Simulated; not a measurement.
Records of electronic-structure calculations.

### Graphene/h-AlN heterobilayer (68 atoms): geometry optimisation

The cell holds 68 atoms: 42 C, 13 Al and 13 N. Its edges and angles: a = 11.279 Å, b = 11.279 Å, c = 19.440 Å, α = 90.0°, β = 90.0°, γ = 120.0°. It derives from C and AlN. 21 cells of graphene (a = 2.46 A, strained +0.05 %) and 13 cells of h-AlN (a = 3.13 A, -0.05 %) on one hexagonal cell, twist 57.00 deg; facing atoms 3.44 A apart; 16 A of vacuum; displaced by a Gaussian of 0.01 A; then relaxed. Regions: layer 1, 42 atoms (42 C); layer 2, 26 atoms (13 Al and 13 N). Vacuum lies along c.

* method: Kohn-Sham DFT, PBE+D4, PAW (set soft_2), plane waves
* program: unnamed code
* settings of one run: cutoff 420 eV, 2×2×1 k-mesh, Fermi-Dirac occupations, smearing width 0.05 eV, threads 4, repeats 1×1×1
* cost: 3 runs, 9.5 min in all on 4 threads of Arm Neoverse N1, shared host (the runs of this entry)
* notes: The program’s warnings: slots ram shed and xc potential rough in thin density.
* energy change in the relaxation: -5.577 meV/atom
* r.m.s. displacement: 0.028 Å
* largest displacement: 0.076 Å
* free energy per atom: -331.6349 eV/atom
* r.m.s. force component: 0.00415 eV/Å
* wall time of the 3 DFT runs: 9.5 min

Relaxation lowers the energy by 5.58 meV/atom and moves atoms by 0.028 Å r.m.s.; the r.m.s. force component goes from 0.48 to 0.0042 eV/Å. By the final cutoffs no bond was broken or made. First to last step the energy falls by 0.379 eV; the largest move, 0.08 Å, is that of C28.

[Hosts, paths, dates, database ids (printed as entryN), source tags and the programs' standing remarks are cut or masked in the printed files.]
